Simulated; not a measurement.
# Pd-Pt-Pd stack of (111) layers: electron–phonon coupling and resistivity

Question: is the lattice of Pd-Pt-Pd stack of (111) layers stable, and if so, what are its coupling constant and resistivity?

Method: DFT PBE, scalar-relativistic, plane waves, PAW.

### Step 1. The starting structure

The cell holds 3 atoms: 2 Pd and 1 Pt. Its edges and angles: a = 2.772 Å, b = 2.772 Å, c = 15.526 Å, α = 90.0°, β = 90.0°, γ = 120.0°. Vacuum lies along c.

### Step 2. Relaxing cell and atoms

The structure is brought to rest under this functional.

Contents of input.yaml:

```yaml
crystal:
  lattice:
    - [2.77186, 0.0, 0.0]
    - [-1.38593, 2.4005, 0.0]
    - [0.0, 0.0, 15.52643]
  atoms:
    - { symbol: Pd, position: [0.0, 0.0, 0.35423477] }
    - { symbol: Pt, position: [0.33333333, 0.66666667, 0.5] }
    - { symbol: Pd, position: [0.66666667, 0.33333333, 0.64576523] }
  periodic: [true, true, false]
kpoints:
  mp_grid: { grid: [12, 12, 1] }
hamiltonian:
  xc: pbe
scf:
  occupations: { method: gaussian, width: 0.1 }
output:
  forces: true
  stress: true
  eigenvalues: true
  write_density: true
  write_potential: true
  elf: true
  volumetric_format: npy
relax:
  adjacent_minimum: "off"
  f_tol: 0.005
  max_steps: 80
  cell: { stress_2d_tol: 0.02 }
```

Run with:

```
$ dft run input.yaml --threads 4 --pin off --max-ram 16384MiB --backend cpu --events-out ev --progress --plain --runs-dir out
```

Numbers of over 12 decimals in the logs are rounded to 6 here.

Log:

```text
Warning: crystal.periodic: the lattice vector that does not repeat stood 0.000° off the slab's normal, 15.526 Å along it as the deck builds it. The run solves the slab on a vector along the normal, 32.853 Å long, with every atom where it was (on the deck's vector they left 11.00 Å outside them, and the widest stretch free of ions among them is 2.26 Å). A fractional position that the run reports is one of the run's ce [...]
crystal.periodic: the lattice vector that does not repeat stood 0.000° off the slab's normal, 15.526 Å along it as the deck builds it. The run solves the slab on a vector along the normal, 32.853 Å long, with every atom where it was (on the deck's vector they left 11.00 Å outside them, and the widest stretch free of ions among them is 2.26 Å). A fractional position that the run reports is one of the run's cell, which [...]
Engine: dft, aarch64-unknown-linux-gnu
Pseudopotentials: kind: paw
Pseudopotential: Pd, paw, valence charge 18, recommended cutoff 420 eV (normal), Pd.paw
Pseudopotential: Pt, paw, valence charge 18, recommended cutoff 420 eV (normal), Pt.paw
Functional definition: PBE
  parameter kappa = 0.804
  parameter beta = 0.066725
  exchange = pbe_x(kappa = kappa, mu = beta*pi^2/3)
  correlation = pbe_c(beta = beta)
Crystal: 3 atoms, lattice volume = 218.598 Å³
Basis set: ecut = 420 eV, 4321 PW (Γ), exchange–correlation on 40×40×450 points (8 copies of the dense FFT grid, shifted against one another)
Bands: 33, of which v1, the nominal top of the filled ones, is band 27 counted from 1 (26 counted from 0)
Symmetry: 12 space group operations
Space group: P-3m1 (ITA 164), of the structure as read, at distance tolerance 6.0e-5 Å
k-points: 19 of 144
Non-local potential: Pd, projectors of the file, l = 0: 2, l = 1: 2, l = 2: 2, l = 3: 1
Non-local potential: Pt, projectors of the file, l = 0: 3, l = 1: 2, l = 2: 2, l = 3: 1
PAW form: soft (Blöchl's): semilocal exchange-correlation on the pseudo side does not see the compensation charge
PAW one-centre angular grid: Pd, 590 points (default); XC on 64 Gauss nodes
PAW one-centre angular grid: Pt, 590 points (default); XC on 64 Gauss nodes
Initial density: superposition of atomic densities (neutral atoms: chi_scale 0, normalization atom), corrected by the library's trained network
Initial wavefunctions: pseudopotential atomic-orbital guess
Functional: x = pbe(κ = 0.804, μ = 0.219515), c = pbe(β = 0.066725)
SCF iter   1: F=—  HF=-26467.634296 eV  |F-HF|=—  |Δ(HF+E_count)|=         —  Δρ=6.41e-3  dr2=2.78e-1  ethr=1.77e-3  ⟨swp⟩=15.1  Hψ=4997  notcnv=0
preconditioner: auto → LDOS  [metal: Δε(μ)=0.022 eV  Ē_g=7.102 eV  σ=0.100 eV  W_gap=0.12  n_scr=22 (ndim 8)  ℏωp=13.8 eV  f_vac=0.746  D(μ)=5.76/eV (n_scr^D=22)  β→1.0]
SCF iter   2: F=—  HF=-26467.650304 eV  |F-HF|=—  |Δ(HF+E_count)|=   1.60e-2  Δρ=7.03e-3  dr2=2.11e-1  ethr=5.15e-4  ⟨swp⟩=3.5  Hψ=1453  notcnv=0  defer=19
SCF iter   3: F=—  HF=-26467.613805 eV  |F-HF|=—  |Δ(HF+E_count)|=   3.65e-2  Δρ=3.26e-3  dr2=4.01e-2  ethr=3.92e-4  ⟨swp⟩=2.4  Hψ=920  notcnv=0  defer=19
SCF iter   4: F=—  HF=-26467.614320 eV  |F-HF|=—  |Δ(HF+E_count)|=   5.16e-4  Δρ=2.16e-3  dr2=1.72e-2  ethr=7.42e-5  ⟨swp⟩=3.2  Hψ=1255  notcnv=0  defer=19
SCF iter   5: F=—  HF=-26467.611424 eV  |F-HF|=—  |Δ(HF+E_count)|=   2.90e-3  Δρ=7.97e-4  dr2=2.10e-3  ethr=3.19e-5  ⟨swp⟩=2.8  Hψ=1043  notcnv=0  defer=19
SCF iter   6: F=—  HF=-26467.611797 eV  |F-HF|=—  |Δ(HF+E_count)|=   3.73e-4  Δρ=4.68e-4  dr2=5.02e-4  ethr=3.90e-6  ⟨swp⟩=3.4  Hψ=1383  notcnv=0  defer=19
SCF iter   7: F=—  HF=-26467.611698 eV  |F-HF|=—  |Δ(HF+E_count)|=   9.89e-5  Δρ=7.51e-5  dr2=9.56e-6  ethr=9.29e-7  ⟨swp⟩=3.2  Hψ=1227  notcnv=0  defer=19
SCF iter   8: F=—  HF=-26467.611674 eV  |F-HF|=—  |Δ(HF+E_count)|=   2.45e-5  Δρ=1.32e-5  dr2=3.68e-7  ethr=1.77e-8  ⟨swp⟩=3.5  Hψ=1525  notcnv=0  defer=19
iter 9 did not close the SCF: its close was put off until two iterations running show no level that it waits for move by more than its bar (scf_convergence_deferred on its scf_iter line)
SCF iter   9: F=-26467.611674 eV  HF=-26467.611674 eV  |F-HF|=3.85e-8  |Δ(HF+E_count)|=   3.62e-7  Δρ=3.38e-6  dr2=3.79e-8  ethr=1.85e-10  ⟨swp⟩=28.8  Hψ=7946  notcnv=0
iter 10 did not close the SCF: its close was put off until two iterations running show no level that it waits for move by more than its bar (scf_convergence_deferred on its scf_iter line)
SCF iter  10: F=-26467.611674 eV  HF=-26467.611674 eV  |F-HF|=6.98e-9  |Δ(HF+E_count)|=   5.81e-8  Δρ=1.04e-6  dr2=2.08e-9  ethr=7.02e-11  ⟨swp⟩=13.4  Hψ=5700  notcnv=0
SCF iter  11: F=-26467.611674 eV  HF=-26467.611674 eV  |F-HF|=1.55e-9  |Δ(HF+E_count)|=   6.28e-9  Δρ=3.13e-7  dr2=1.12e-10  ethr=3.84e-12  ⟨swp⟩=12.1  Hψ=5287  notcnv=0
SCF 1 converged in 11 iterations: F = -26467.611674 eV  dr2 = 1.12e-10
  greatest PAW one-centre occupation: 1.000 electrons in one spin orbital (limit 2), on the Pt atom at site 1 (counted from 0), in its partial waves of l = 0
relax step   1: F+E_penalty+E_count = -26467.61167411 eV  Δ(F+E_penalty+E_count) = +0.000e0 eV  max|allowed force component| = 2.719e-1 eV/Å  Δτ_max = 0.0000 Å  P = -2.628 N/m  Ω = 218.598 Å³  fix = [c, alpha, beta]  reactions: c -0.000 N/m  (11 SCF iters, dr2 threshold 1.00e-7 eV, accepted)
Crystal: 3 atoms, lattice volume = 212.049 Å³
Basis set: ecut = 420 eV, 4171 PW (Γ), exchange–correlation on 40×40×450 points (8 copies of the dense FFT grid, shifted against one another)
Initial density: handed on by an earlier stage of this run
Initial wavefunctions: those handed on with the density
iter 1 solved again at ethr=2.93e-4 eV; its pass at ethr=3.10e-3 eV (dr2=1.58e-1 eV) is discarded
SCF iter   1: F=—  HF=-26467.682381 eV  |F-HF|=—  |Δ(HF+E_count)|=         —  Δρ=9.01e-3  dr2=1.60e-1  ethr=2.93e-4  ⟨swp⟩=2.4  Hψ=4599  notcnv=0
preconditioner: auto → LDOS  [metal: Δε(μ)=0.095 eV  Ē_g=7.236 eV  σ=0.100 eV  W_gap=0.44  n_scr=22 (ndim 8)  ℏωp=14.0 eV  f_vac=0.742  D(μ)=4.26/eV (n_scr^D=18)  β→1.0]
SCF iter   2: F=—  HF=-26467.719219 eV  |F-HF|=—  |Δ(HF+E_count)|=   3.68e-2  Δρ=7.29e-3  dr2=2.87e-1  ethr=2.93e-4  ⟨swp⟩=3.4  Hψ=1466  notcnv=0
SCF iter   3: F=—  HF=-26467.657742 eV  |F-HF|=—  |Δ(HF+E_count)|=   6.15e-2  Δρ=1.81e-3  dr2=7.75e-3  ethr=2.93e-4  ⟨swp⟩=2.8  Hψ=1361  notcnv=0  defer=8
SCF iter   4: F=—  HF=-26467.656856 eV  |F-HF|=—  |Δ(HF+E_count)|=   8.86e-4  Δρ=9.54e-4  dr2=5.13e-3  ethr=1.43e-5  ⟨swp⟩=3.6  Hψ=1579  notcnv=0  defer=12
SCF iter   5: F=—  HF=-26467.656599 eV  |F-HF|=—  |Δ(HF+E_count)|=   2.57e-4  Δρ=4.53e-4  dr2=2.05e-3  ethr=9.51e-6  ⟨swp⟩=1.6  Hψ=735  notcnv=0  defer=12
[...]
SCF iter   4: F=—  HF=-26467.656840 eV  |F-HF|=—  |Δ(HF+E_count)|=   2.78e-5  Δρ=1.09e-4  dr2=1.24e-4  ethr=7.85e-7  ⟨swp⟩=3.5  Hψ=1195  notcnv=0
SCF iter   5: F=—  HF=-26467.656811 eV  |F-HF|=—  |Δ(HF+E_count)|=   2.89e-5  Δρ=5.68e-5  dr2=2.34e-5  ethr=2.30e-7  ⟨swp⟩=1.8  Hψ=830  notcnv=0
SCF iter   6: F=—  HF=-26467.656815 eV  |F-HF|=—  |Δ(HF+E_count)|=   3.69e-6  Δρ=2.22e-5  dr2=1.02e-6  ethr=4.33e-8  ⟨swp⟩=2.9  Hψ=1096  notcnv=0
iter 7 did not close the SCF: its close was put off until two iterations running show no level that it waits for move by more than its bar (scf_convergence_deferred on its scf_iter line)
SCF iter   7: F=-26467.656815 eV  HF=-26467.656815 eV  |F-HF|=9.97e-10  |Δ(HF+E_count)|=   8.27e-8  Δρ=4.75e-6  dr2=3.29e-8  ethr=5.56e-10  ⟨swp⟩=23.8  Hψ=7827  notcnv=0
iter 8 did not close the SCF: its close was put off until two iterations running show no level that it waits for move by more than its bar (scf_convergence_deferred on its scf_iter line)
SCF iter   8: F=-26467.656815 eV  HF=-26467.656815 eV  |F-HF|=2.61e-9  |Δ(HF+E_count)|=   1.54e-8  Δρ=1.62e-6  dr2=5.85e-9  ethr=6.10e-11  ⟨swp⟩=13.3  Hψ=5879  notcnv=0
SCF iter   9: F=-26467.656815 eV  HF=-26467.656815 eV  |F-HF|=7.53e-10  |Δ(HF+E_count)|=  4.62e-10  Δρ=7.44e-7  dr2=8.34e-10  ethr=1.08e-11  ⟨swp⟩=12.4  Hψ=5501  notcnv=0
SCF 3 converged in 9 iterations: F = -26467.656815 eV  dr2 = 8.34e-10
relax step   3: F+E_penalty+E_count = -26467.65681512 eV  Δ(F+E_penalty+E_count) = -2.713e-4 eV  max|allowed force component| = 4.479e-2 eV/Å  Δτ_max = 0.0108 Å  P = +1.053 N/m  Ω = 210.076 Å³  energy of the carried Pulay correction = +8.368e-4 eV  fix = [c, alpha, beta]  reactions: c +0.000 N/m  (9 SCF iters, dr2 threshold 3.00e-7 eV, accepted)
[...]
relax step   4: F+E_penalty+E_count = -26467.65792613 eV  Δ(F+E_penalty+E_count) = -1.111e-3 eV  max|allowed force component| = 6.083e-4 eV/Å  Δτ_max = 0.0025 Å  P = -0.021 N/m  Ω = 211.221 Å³  energy of the carried Pulay correction = +7.225e-4 eV  fix = [c, alpha, beta]  reactions: c -0.000 N/m  (6 SCF iters, dr2 threshold 3.00e-7 eV, accepted)
[...]
relax step   5: F+E_penalty+E_count = -26467.65793064 eV  Δ(F+E_penalty+E_count) = -4.509e-6 eV  max|allowed force component| = 4.258e-4 eV/Å  Δτ_max = 0.0003 Å  P = -0.000 N/m  Ω = 211.185 Å³  energy of the carried Pulay correction = +7.261e-4 eV  fix = [c, alpha, beta]  reactions: c -0.000 N/m  (9 SCF iters, dr2 threshold 5.46e-10 eV, accepted)
Initial wavefunctions: pseudopotential atomic-orbital guess (no wavefunctions were taken with the density)
iter 1 solved again at ethr=2.42e-6 eV; its pass at ethr=3.10e-3 eV (dr2=1.31e-3 eV) is discarded
SCF iter   1: F=—  HF=-26467.657091 eV  |F-HF|=—  |Δ(HF+E_count)|=         —  Δρ=5.06e-5  dr2=8.96e-7  ethr=2.42e-6  ⟨swp⟩=5.0  Hψ=7380  notcnv=0
eigensolver tolerance schedule: the retry pair's looser diagonalisation over-reported the residual by 1460.21 of it (diagonalisation noise at an unbounded share of the residual, at the tolerance the schedule requests for it); recorded, not acted on — ethr = c·dr2/N_el stays at c = 1.0e-1
SCF iter   2: F=—  HF=-26467.657068 eV  |F-HF|=—  |Δ(HF+E_count)|=   2.23e-5  Δρ=1.78e-5  dr2=5.30e-7  ethr=1.66e-9  ⟨swp⟩=5.4  Hψ=2276  notcnv=0
SCF iter   3: F=—  HF=-26467.657068 eV  |F-HF|=—  |Δ(HF+E_count)|=   1.44e-7  Δρ=9.48e-6  dr2=2.98e-7  ethr=9.81e-10  ⟨swp⟩=3.1  Hψ=1311  notcnv=0
SCF iter   4: F=—  HF=-26467.657068 eV  |F-HF|=—  |Δ(HF+E_count)|=   1.10e-8  Δρ=3.42e-6  dr2=3.88e-8  ethr=5.53e-10  ⟨swp⟩=2.4  Hψ=952  notcnv=0
SCF iter   5: F=—  HF=-26467.657068 eV  |F-HF|=—  |Δ(HF+E_count)|=   1.36e-8  Δρ=1.58e-6  dr2=3.75e-8  ethr=7.18e-11  ⟨swp⟩=3.2  Hψ=1302  notcnv=0
SCF iter   6: F=—  HF=-26467.657068 eV  |F-HF|=—  |Δ(HF+E_count)|=   1.05e-8  Δρ=8.51e-7  dr2=4.17e-9  ethr=6.94e-11  ⟨swp⟩=1.9  Hψ=864  notcnv=0
SCF iter   7: F=—  HF=-26467.657068 eV  |F-HF|=—  |Δ(HF+E_count)|=   1.09e-8  Δρ=3.65e-7  dr2=2.95e-10  ethr=7.73e-12  ⟨swp⟩=2.8  Hψ=1124  notcnv=0
SCF iter   8: F=—  HF=-26467.657068 eV  |F-HF|=—  |Δ(HF+E_count)|=   3.34e-9  Δρ=2.89e-7  dr2=4.20e-10  ethr=1.00e-12  ⟨swp⟩=3.9  Hψ=1483  notcnv=0
SCF iter   9: F=—  HF=-26467.657068 eV  |F-HF|=—  |Δ(HF+E_count)|=  1.53e-10  Δρ=8.96e-8  dr2=4.79e-11  ethr=1.00e-12  ⟨swp⟩=2.4  Hψ=960  notcnv=0
SCF iter  10: F=—  HF=-26467.657068 eV  |F-HF|=—  |Δ(HF+E_count)|=  2.18e-11  Δρ=2.42e-8  dr2=2.65e-12  ethr=1.00e-12  ⟨swp⟩=1.8  Hψ=821  notcnv=0
SCF iter  11: F=-26467.657068 eV  HF=-26467.657068 eV  |F-HF|=3.64e-12  |Δ(HF+E_count)|=  7.64e-11  Δρ=2.13e-8  dr2=1.66e-12  ethr=1.00e-12  ⟨swp⟩=13.8  Hψ=4569  notcnv=0
SCF 6 converged in 11 iterations: F = -26467.657068 eV  dr2 = 1.66e-12
relax step   6: F+E_penalty+E_count = -26467.65706824 eV  Δ(F+E_penalty+E_count) = +8.624e-4 eV  max|allowed force component| = 3.980e-4 eV/Å  Δτ_max = 0.0000 Å  P = +0.020 N/m  Ω = 211.185 Å³  fix = [c, alpha, beta]  reactions: c +0.000 N/m  stress off target by 1.96e-2 N/m on what of the cell is left free  SCF on the basis re-selected at this cell (its energy is not comparable with the rows above)  (11 SCF iters)
basis re-selected at this cell: Δ(F+E_penalty+E_count) = +8.624e-4 eV, ΔP = +0.020 N/m vs the last step (what re-selecting the basis moved, of the pressure what is left beyond the Pulay correction that the steps carried, after the strain that the cell walked since its last selection, with what the two solves' SCF thresholds leave and, on support functions, any second-order correction that the steps lacked; it is no m [...]
SCF converged after 11 iterations
Free energy (F): -26467.657068 eV
Harris-Foulkes:  -26467.657068 eV  (|F-HF|=3.64e-12)
Internal energy: -26467.632511 eV  (E = F + TS)
E sigma→0 (E₀):  -26467.644789 eV
Entropy (-TS):   -0.024558 eV (-8.186 meV/atom)
Fermi energy:    -5.286716 eV
--- Per-component energies (eV) ---
  E_band       = -1803.866419
  E_kinetic    = 1664.391330
  E_local      = -249521.554881  (includes V_loc(G=0)·N_el)
  E_nonlocal   = 635.356944
  E_hartree    = 123545.199890
  E_xc         = -597.393702
  E_vxc        = -723.595594  (∫ρ·V_xc dr)
  E_paw        = -16955.391639  (= ΣΔE_a)
  E_vpaw       = -948.864856  (= ΣTr[D̂ρ^β])
  E_aug_tail   = 0.000634  (compensation charges beyond the density's cutoff)
  E_ewald      = 114761.758914
  E_smearing   = -0.024558  (= −TS)
  E_closure    = -0.000000  (closes the sum)
  Σ components = -26467.657068   (vs F -26467.657068, Δ=0.00e0)
--- Forces (eV/Å), atoms counted from 1 ---
  atom   1  Pd     0.00000000     0.00000000     0.00039803
  atom   2  Pt     0.00000000     0.00000000     0.00000000
  atom   3  Pd    -0.00000000    -0.00000000    -0.00039803
  max |Σ_I F_I| component: 4.63e-18 eV/Å
--- 2D stress c σ (N/m, compression-positive) ---
        0.019586       0.000000      -0.000000
        0.000000       0.019586      -0.000000
       -0.000000      -0.000000       0.000000
  P = ½ c Tr σ = 0.0196 N/m
--- Band table (eV; the first three rows and the last of 19) ---
  k-point 0: bands = [... 23 lower, -6.3285, -6.3285, -5.9005, -5.9005, -5.5552, -5.3689, -5.3689, -4.2487, ... 2 higher]
  k-point 1: bands = [... 23 lower, -6.5056, -6.4146, -6.3077, -5.9118, -5.8228, -5.3623, -4.9772, -3.4318, ... 2 higher]
  k-point 2: bands = [... 23 lower, -6.9821, -6.7862, -6.5545, -5.9624, -5.8475, -5.3558, -4.2106, -2.1011, ... 2 higher]
  k-point 18: bands = [... 23 lower, -6.8493, -5.7498, -5.7498, -5.4552, 0.1708, 1.5603, 1.5603, 2.1213, ... 2 higher]
--- Relaxed structure (5 steps of the walk, 5 accepted, 1 SCFs on fresh bases) ---
  F+E_penalty+E_count = -26467.65706824 eV   max|allowed force component| = 3.980e-4 eV/Å   (the final SCF, on the basis selected at the relaxed cell)
  cell:  # Å, volume = 211.1845 Å³
    - [2.724452, 0.0, 0]
    - [-1.362226, 2.359445, 0]
    - [0, 0, 32.852855]
  atoms:
    - { symbol: Pd, position: [-2.4254479848861965e-18, 0, 0.164648] }
    - { symbol: Pt, position: [0.333333, 0.666667, 0.236303] }
    - { symbol: Pd, position: [0.666667, 0.333333, 0.307957] }
```

Wall time 19 s (4 threads of Arm Neoverse V2, shared host); peak memory 0.59 GiB.

The steps of the relaxation:

```csv
step,energy less that of the first step (eV),largest force component (eV/Å),volume (Å³)
1,0.0000,0.2719,218.60
2,-0.0449,0.0636,212.05
3,-0.0451,0.0448,210.08
4,-0.0463,0.0006,211.22
5,-0.0463,0.0004,211.18
6*,-0.0454,0.0004,211.18
```

Relaxation steps marked * repeat the geometry before them on a plane-wave basis chosen anew for their cell, so energy and pressure can jump there.

The run keeps the 12 symmetry operations that it works with, so distortions that break them were not tested.

```csv
cell as run,before,after,change
a (Å),2.772,2.724,-1.7 %
b (Å),2.772,2.724,-1.7 %
```

The atoms that moved most (Å, along periodic axes as changes of fractional coordinates times the final cell, across vacuum about the mean position):

```csv
atom,dx,dy,dz,length
Pd3,0.000,0.000,0.091,0.091
Pd1,0.000,0.000,-0.091,0.091
```

The relaxed structure:

```xyz
3
Lattice="2.7245 0.0000 0.0000 -1.3622 2.3594 0.0000 0.0000 0.0000 32.8529" Properties=species:S:1:pos:R:3
Pd    0.0000    0.0000    5.4092
Pt    0.0000    1.5730    7.7632
Pd    1.3622    0.7865   10.1173
```

This step gave:

```yaml
metallic_on_mesh: yes
gap_on_the_k_mesh: 0 eV
```

Electrostatic potential energy in the ca plane at fractional y = 0.000, with atoms of Pd within 0.2 Å of it. With pseudopotentials it is smooth inside the atoms' cores, unlike the true potential.

Ten even steps from '0' (-46 eV) to '9' (0 eV), each cell a mean:
```
99999999999971000489888999998999999999999999
99999999999984102788877899887899999999999999
99999999999998657898645788865789999999999999
99999999999999888997412688743589999999999999
99999999999998878998523788744689999999999999
99999999999986324898766899877899999999999999
99999999999972000589888999988999999999999999
99999999999960000489989999999999999999999999
```
Columns run along c (16.0 Å, from fractional 0.00 to 0.49 of the cell; values clipped at the 3rd and 97th percentile), rows up along a (2.7 Å). Atoms in or near the plane, at fractional coordinates: Pd at (0.16, 0.00).

ELF in the ca plane at fractional y = 0.000, with atoms of Pd within 0.2 Å of it. It is the smooth field of the valence electrons, not physical close to the nuclei.

Ten even steps from '0' (0.00) to '9' (0.52), each cell a mean:
```
00000000011259879734454332334433210000000000
00000000001247998534455433344432210000000000
00000000001234564335666543466543210000000000
00000000001233433345787643578743210000000000
00000000001234443345777543467643210000000000
00000000001236887434555543345432210000000000
00000000011259999634454432333433210000000000
00000000011269759733454322334443210000000000
```
Columns run along c (16.0 Å, from fractional 0.00 to 0.49 of the cell), rows up along a (2.7 Å). Atoms in or near the plane, at fractional coordinates: Pd at (0.16, 0.00).

Valence density in the ca plane at fractional y = 0.000, with atoms of Pd within 0.2 Å of it. It is the smooth field of the valence electrons, not physical close to the nuclei.

Ten steps, logarithmic in the rise over the least value, from '0' (0 e/Å³) to '9' (13 e/Å³), each cell a mean:
```
00000000000137998522222211122210000000000000
00000000000125786322333221233211000000000000
00000000000013443223454322344321000000000000
00000000000012222223565422355421000000000000
00000000000012332223455322355421000000000000
00000000000024665322344322233321000000000000
00000000000136898422232211222210000000000000
00000000000148999522222111122110000000000000
```
Columns run along c (16.0 Å, from fractional 0.00 to 0.49 of the cell), rows up along a (2.7 Å). Atoms in or near the plane, at fractional coordinates: Pd at (0.16, 0.00).

The relaxation ends with a largest force component of 4.0e-4 eV/Å.

(Part 1 of 4 ends here.)

[Logs are printed without paths, hosts, clocks, repeated set-up lines and the standing remarks that a program may print on its own settings, such as how far it seeks lower states.]

[Hosts, paths, dates, database ids (printed as entryN), source tags and the programs' standing remarks are cut or masked in the printed files.]
